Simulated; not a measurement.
**NaSbSe3 (model cell, started as cubic perovskite with Sb in the octahedra): phonon inputs changed**

Which inputs matter for the phonons of NaSbSe3 (model cell, started as cubic perovskite with Sb in the octahedra), and which break the run?

Method: DFT r2SCAN, scalar-relativistic, plane waves, PAW; PAW set soft_1.

The structure was built from a prototype and need not be the compound's stable phase.

**1. Set-up**

Symmetry: Pm-3m, No. 221, cubic system. The conventional cell has a = 5.327 Å, b = 5.327 Å, c = 5.327 Å, α = 90.00°, β = 90.00°, γ = 90.00°. Nearest to Na lie 12 Se at 3.77 Å. Sb has 6 Se at 2.66 Å nearest. Nearest to Se lie 2 Sb at 2.66 Å and 4 Na at 3.77 Å. Farther neighbours and most contacts between anions are not listed.

**2. Linear response at the zone centre**

The cell comes from relaxations at this level that are not shown. The zone centre is the only wavevector solved here; it holds the modes that light can see, as far as symmetry allows. No field response is asked, since the mesh shows no gap.

The input, input.yaml:

```yaml
crystal:
  lattice:
    - [5.3266782176, 0.0, 0.0]
    - [0.0, 5.3266782176, 0.0]
    - [0.0, 0.0, 5.3266782176]
  atoms:
    - { symbol: Na, position: [0.0, 0.0, 0.0] }
    - { symbol: Sb, position: [0.5, 0.5, 0.5] }
    - { symbol: Se, position: [0.5, 0.5, 0.0] }
    - { symbol: Se, position: [0.5, 0.0, 0.5] }
    - { symbol: Se, position: [0.0, 0.5, 0.5] }
kpoints:
  mp_grid: { grid: [8, 8, 8] }
hamiltonian:
  xc: r2scan
  pseudopotentials: { kind: paw, paw: { folder: soft_1 } }
scf:
  occupations: { method: methfessel_paxton, width: 0.2 }
output:
  eigenvalues: true
phonons:
  method: dfpt
```

The run is started by

```console
dft run input.yaml --threads 8 --pin off --max-ram 16384MiB --backend cpu --events-out ev --progress --plain --runs-dir out
```

Numbers of over 12 decimals in the logs are rounded to 6 here.

Output:

```text
Engine: dft, aarch64-unknown-linux-gnu
Pseudopotentials: kind: paw
Pseudopotential: Na, paw, valence charge 9, recommended cutoff 500 eV (meta_gga), soft_1/Na.paw
Pseudopotential: Sb, paw, valence charge 15, recommended cutoff 500 eV (meta_gga), soft_1/Sb.paw
Pseudopotential: Se, paw, valence charge 16, recommended cutoff 500 eV (meta_gga), soft_1/Se.paw
Functional definition: r2SCAN
  parameter k0 = 0.174
  parameter k1 = 0.065
  parameter a1 = 4.9479
  exchange = r2scan_x(k0 = k0, k1 = k1, a1 = a1)
  correlation = r2scan_c
Crystal: 5 atoms, lattice volume = 151.137 Å³
Basis set: ecut = 500 eV, 3887 PW (Γ), exchange–correlation on 320×320×320 points (512 copies of the dense FFT grid, shifted against one another)
Bands: 44, of which v1, the nominal top of the filled ones, is band 36 counted from 1 (35 counted from 0)
Symmetry: 48 space group operations
k-points: 170 of 512 (irreducible under 2 space group operations, time reversal used)
Non-local potential: Na, projectors of the file, l = 0: 3, l = 1: 2, l = 2: 1
Non-local potential: Sb, projectors of the file, l = 0: 2, l = 1: 2, l = 2: 2, l = 3: 1
Non-local potential: Se, projectors of the file, l = 0: 2, l = 1: 2, l = 2: 3, l = 3: 1
PAW form: soft (Blöchl's): semilocal exchange-correlation on the pseudo side does not see the compensation charge
PAW frozen core: Na, regenerated for the run's functional (the file was generated under x = pbe(κ = 0.804, μ = 0.219515), c = pbe(β = 0.066725))
PAW frozen core: Sb, regenerated for the run's functional (the file was generated under x = pbe(κ = 0.804, μ = 0.219515), c = pbe(β = 0.066725))
PAW frozen core: Se, regenerated for the run's functional (the file was generated under x = pbe(κ = 0.804, μ = 0.219515), c = pbe(β = 0.066725))
PAW one-centre angular grid: Na, 302 points (default); XC on 317 of its mesh's 2451 points in the sphere
PAW one-centre angular grid: Sb, 590 points (default); XC on 160 Gauss nodes
PAW one-centre angular grid: Se, 590 points (default); XC on 160 Gauss nodes
Initial density: superposition of atomic densities (chi_scale 0.1, normalization cell, long waves kept (reshape's long-wave potential 0.02 eV rms))
Initial wavefunctions: pseudopotential atomic-orbital guess
Functional: x = r2scan, c = r2scan; τ floored in thin density (d = 2e-4 eV/Å³)
iter 1 solved again at ethr=2.98e-3 eV; its pass at ethr=3.10e-3 eV (dr2=2.15e0 eV) is discarded
SCF iter   1: F=—  HF=-24423.683539 eV  |F-HF|=—  |Δ(HF+E_count)|=         —  Δρ=4.10e-2  dr2=2.14e0  dr2_τ=7.66e-3  ethr=2.98e-3  ⟨swp⟩=1.0  Hψ=38603  notcnv=0
preconditioner: auto → LDOS  [metal: Δε(μ)=0.015 eV  Ē_g=9.955 eV  σ=0.200 eV  W_gap=0.06  n_scr=32 (ndim 8)  ℏωp=14.8 eV  f_vac=0.098  D(μ)=3.21/eV (n_scr^D=18)  β→1.0]
SCF iter   2: F=—  HF=-24423.191912 eV  |F-HF|=—  |Δ(HF+E_count)|=   4.92e-1  S|Δr|=    0.00e0  Δρ=2.51e-2  dr2=4.20e-1  dr2_τ=2.53e-3  ethr=2.98e-3  ⟨swp⟩=3.9  Hψ=19256  notcnv=0  defer=115
SCF iter   3: F=—  HF=-24422.939037 eV  |F-HF|=—  |Δ(HF+E_count)|=   2.53e-1  S|Δr|=    0.00e0  Δρ=3.04e-3  dr2=9.96e-3  dr2_τ=1.86e-4  ethr=5.83e-4  ⟨swp⟩=2.0  Hψ=15371  notcnv=0  defer=335
SCF iter   4: F=—  HF=-24422.940881 eV  |F-HF|=—  |Δ(HF+E_count)|=   1.84e-3  S|Δr|=    0.00e0  Δρ=4.01e-4  dr2=3.17e-4  dr2_τ=1.22e-5  ethr=1.38e-5  ⟨swp⟩=2.0  Hψ=13241  notcnv=0  defer=335
SCF iter   5: F=—  HF=-24422.941075 eV  |F-HF|=—  |Δ(HF+E_count)|=   1.94e-4  S|Δr|=    0.00e0  Δρ=4.51e-5  dr2=1.40e-6  dr2_τ=1.47e-7  ethr=4.40e-7  ⟨swp⟩=2.0  Hψ=9211  notcnv=0  defer=335
SCF iter   6: F=—  HF=-24422.941080 eV  |F-HF|=—  |Δ(HF+E_count)|=   4.71e-6  S|Δr|=    0.00e0  Δρ=9.87e-6  dr2=1.65e-7  dr2_τ=8.49e-9  ethr=1.94e-9  ⟨swp⟩=2.1  Hψ=13395  notcnv=0  defer=335
SCF iter   7: F=—  HF=-24422.941080 eV  |F-HF|=—  |Δ(HF+E_count)|=   6.47e-8  S|Δr|=    0.00e0  Δρ=3.65e-6  dr2=1.63e-8  dr2_τ=6.15e-10  ethr=2.29e-10  ⟨swp⟩=2.1  Hψ=13092  notcnv=0  defer=335
SCF iter   8: F=—  HF=-24422.941080 eV  |F-HF|=—  |Δ(HF+E_count)|=   3.18e-8  S|Δr|=    0.00e0  Δρ=8.01e-7  dr2=8.57e-10  dr2_τ=3.13e-11  ethr=2.27e-11  ⟨swp⟩=2.0  Hψ=13349  notcnv=0  defer=335
SCF iter   9: F=—  HF=-24422.941080 eV  |F-HF|=—  |Δ(HF+E_count)|=   1.08e-9  S|Δr|=    0.00e0  Δρ=1.83e-7  dr2=6.53e-11  dr2_τ=7.92e-13  ethr=1.19e-12  ⟨swp⟩=2.0  Hψ=10559  notcnv=0  defer=335
SCF iter  10: F=-24422.941080 eV  HF=-24422.941080 eV  |F-HF|=3.64e-12  |Δ(HF+E_count)|=  1.82e-11  S|Δr|=    0.00e0  Δρ=4.60e-8  dr2=2.61e-12  dr2_τ=1.35e-13  ethr=1.00e-12  ⟨swp⟩=13.6  Hψ=39975  notcnv=0
SCF 1 converged in 10 iterations: F = -24422.941080 eV  dr2 = 2.61e-12
  greatest PAW one-centre occupation: 1.002 electrons in one spin orbital (limit 2), on the Na atom at site 0 (counted from 0), in its partial waves of l = 0
DFPT response loops at Γ: preconditioner auto → none (partly filled bands, converged f_vac=0.199); β = 0.50; Broyden in place of MSR1
SCF converged after 10 iterations
Stability not checked: this state was not tested for a lower state beside it, because cold or Methfessel-Paxton smearing, or corrected tetrahedra, fill the levels in a way that the test cannot read (fill_not_monotonic; see scf.lower_state_search)
Free energy (F): -24422.941080 eV
Harris-Foulkes:  -24422.941080 eV  (|F-HF|=3.64e-12)
Internal energy: -24422.942458 eV  (E = F + TS)
E sigma→0 (E₀):  -24422.941424 eV
Entropy (-TS):   0.001378 eV (0.276 meV/atom)
Fermi energy:    4.696790 eV
--- Per-component energies (eV) ---
  E_band       = -1778.004351
  E_kinetic    = 605.726281
  E_local      = -12475.688275  (includes V_loc(G=0)·N_el)
  E_nonlocal   = -392.883187
  E_hartree    = 5989.267785
  E_xc         = -366.736754
  E_vxc        = -438.249697  (∫ρ·V_xc dr)
  E_paw        = -11289.912074  (= ΣΔE_a)
  E_vpaw       = -1081.154740  (= ΣTr[D̂ρ^β])
  E_aug_tail   = -0.000012  (compensation charges beyond the density's cutoff)
  E_vtau       = 25.709806  (kinetic-family band-sum trace: ∫τ·v_τ [+ j·A + Jᵃ·Aᵃ] dr)
  E_ewald      = -6487.901731
  E_core_change = -4.814490  (= ΣΔE_core)
  E_smearing   = 0.001378  (= −TS)
  E_closure    = -0.000000  (closes the sum)
  Σ components = -24422.941080   (vs F -24422.941080, Δ=0.00e0)
--- Band table (eV; the first three rows and the last of 170) ---
  k-point 0: bands = [... 32 lower, 4.0606, 4.0606, 4.0720, 4.0720, 4.0720, 7.8662, 10.6250, 10.6250, ... 4 higher]
  k-point 1: bands = [... 32 lower, 3.9596, 3.9916, 4.0087, 4.0717, 4.0717, 8.1018, 10.6744, 10.8261, ... 4 higher]
  k-point 2: bands = [... 32 lower, 3.7156, 3.8896, 3.9070, 4.0833, 4.0833, 8.6698, 9.9369, 10.8074, ... 4 higher]
  k-point 169: bands = [... 32 lower, 3.4601, 5.1967, 5.1967, 5.1967, 5.7632, 5.7632, 5.7632, 7.9860, ... 4 higher]
--- Phonons (Γ-DFPT): 4 representative perturbations + reference, on 170 of 512 k-points (Σ response iterations 28) ---
  k mesh reduced under 2 symmetry operations, with k and −k counted as one. Each operation leaves every solved perturbation unchanged. A smaller set is not considered because the functional reads the kinetic-energy density
  ASR residual: 1.163e-4 → 0.000e0 eV/Å²; symmetrization residual: 1.341e-5 eV/Å²
  ASR residual per site (eV/Å²): 1.16e-4 4.94e-5 3.77e-5 3.77e-5 3.77e-5
  Γ frequencies (cm⁻¹): -86.08 -86.08 -86.08 -51.79 -51.79 -51.79 -46.20 -46.20 -46.20 0.00 0.00 0.00 123.75 123.75 123.75
  non-analytic LO–TO correction: not included (Born effective charges unavailable; polar crystals: no LO–TO splitting at Γ)
```

Run time: 4 min. Hardware: 8 threads of Arm Neoverse V2, shared host; peak memory 10 GiB.

Numbers from this step:

```
volume per atom                                         : 30.23 Å³
gap on the k-mesh                                       : 0 eV
sum-rule residual before enforcement                    : 1.16e-4 eV/Å²
point group                                             : m-3m
highest optical mode at the zone centre (no LO-TO term) : 123.8 cm⁻¹
lowest optical zone-centre mode                         : -86.08 cm⁻¹
```

Patterns of degenerate modes are one choice out of their space. The modes at Γ (shares of kinetic energy by element, %) (negative means imaginary):

```tsv
mode	frequency (cm⁻¹)	symmetry	Na %	Sb %	Se %
1	-86.1	T1u	27	25	48
2	-86.1	T1u	27	25	48
3	-86.1	T1u	27	25	48
4	-51.8	T2u	0	0	100
5	-51.8	T2u	0	0	100
6	-51.8	T2u	0	0	100
7	-46.2	T1u	67	26	7
8	-46.2	T1u	67	26	7
9	-46.2	T1u	67	26	7
10	0.0	acoustic	6	32	62
11	0.0	acoustic	6	32	62
12	0.0	acoustic	6	32	62
13	123.8	T1u	0	17	83
14	123.8	T1u	0	17	83
15	123.8	T1u	0	17	83
```

Displacements in mode 2 (-86.1 cm⁻¹), the largest set to 1:
```
Na1 -0.06 -0.06  1.00
Sb2 -0.03 -0.02  0.42
Se3  0.03  0.03  0.08
Se4  0.03  0.00 -0.51
Se5  0.00  0.03 -0.51
```

Displacements in mode 14 (123.8 cm⁻¹), the largest set to 1:
```
Na1  0.00  0.09 -0.11
Sb2  0.00  0.30 -0.37
Se3  0.00  0.16  1.00
Se4  0.00 -0.80 -0.20
Se5  0.00  0.16 -0.20
```

Before it was imposed, the acoustic sum rule was missed by 1.2e-4 eV/Å². Small misses are needed for a sound result but don't prove that mesh and cutoff are converged. The lowest optical mode is imaginary, 86.1i cm⁻¹, so the energy falls along it.

**3. Test: finite displacements in a 3×3×3 supercell**

The change under test: finite displacements in a 3×3×3 supercell. Against the base run the input also has a cap on SCF iterations.

This step: DFT r2SCAN, scalar-relativistic, plane waves, PAW.

input.yaml: that of step 2 with these lines changed.

```diff
@@ -18,2 +18,3 @@
   occupations: { method: methfessel_paxton, width: 0.2 }
+  max_iter: 60
 output:
@@ -21,2 +22,9 @@
 phonons:
-  method: dfpt
+  method: fd
+  supercell: [3, 3, 3]
+  temperatures: { t_max: 1000, t_step: 50 }
+  qpath:
+    path:
+      - [[0.0, 0.0, 0.0], [0.0, 0.5, 0.0], [0.5, 0.5, 0.0], [0.0, 0.0, 0.0], [0.5, 0.5, 0.5], [0.0, 0.5, 0.0]]
+      - [[0.5, 0.5, 0.5], [0.5, 0.5, 0.0]]
+    npoints: 10
```

Output:

```text
Error: 3 input errors — fix all and re-run
  1. invalid value for `phonons.supercell`: axis 0: the count 3 must divide kpoints.mp_grid.grid dimension 8 — the displaced supercells solve the k-mesh folded onto them, whose points must be the deck's own; the next dimension that the batch's repeats divide is 9
  2. invalid value for `phonons.supercell`: axis 1: the count 3 must divide kpoints.mp_grid.grid dimension 8 — the displaced supercells solve the k-mesh folded onto them, whose points must be the deck's own; the next dimension that the batch's repeats divide is 9
  3. invalid value for `phonons.supercell`: axis 2: the count 3 must divide kpoints.mp_grid.grid dimension 8 — the displaced supercells solve the k-mesh folded onto them, whose points must be the deck's own; the next dimension that the batch's repeats divide is 9
```

Run time: 0.02 s. Hardware: 8 threads; peak memory 0.031 GiB.

The input was rejected at the start.

The program's message: “Error: 3 input errors — fix all and re-run
  1. invalid value for `phonons.supercell`: axis 0: the count 3 must divide kpoints.mp_grid.grid dimension 8 — the displaced supercells solve the k-mesh fold …”

The fault put into the input: a supercell that doesn't divide the k mesh.

**4. Outcome**

```json
{
 "highest optical mode at the zone centre (no LO-TO term), base": "124 cm⁻¹",
 "lowest optical zone-centre mode, base": "-86.1 cm⁻¹"
}
```

**Reading.** With finite displacements in a 3×3×3 supercell the run was refused at the start: a supercell that doesn't divide the k mesh. The base run itself has imaginary modes: it ran to its end, but the structure is not a minimum. With no gap, or one that is small against the smearing, the frequencies hang on the k mesh and the smearing, most of all near Kohn anomalies. Spin-orbit coupling is left out, which can matter for the heavy elements here. The starting cell was built on a prototype and not taken from a measurement, so the phase need not exist. These are harmonic frequencies at zero temperature: anharmonic shifts, linewidths and thermal expansion are left out.

[Logs are printed without paths, hosts, clocks, repeated set-up lines and the standing remarks that a program may print on its own settings, such as how far it seeks lower states.]

[Hosts, paths, dates, database ids (printed as entryN), source tags and the programs' standing remarks are cut or masked in the printed files.]
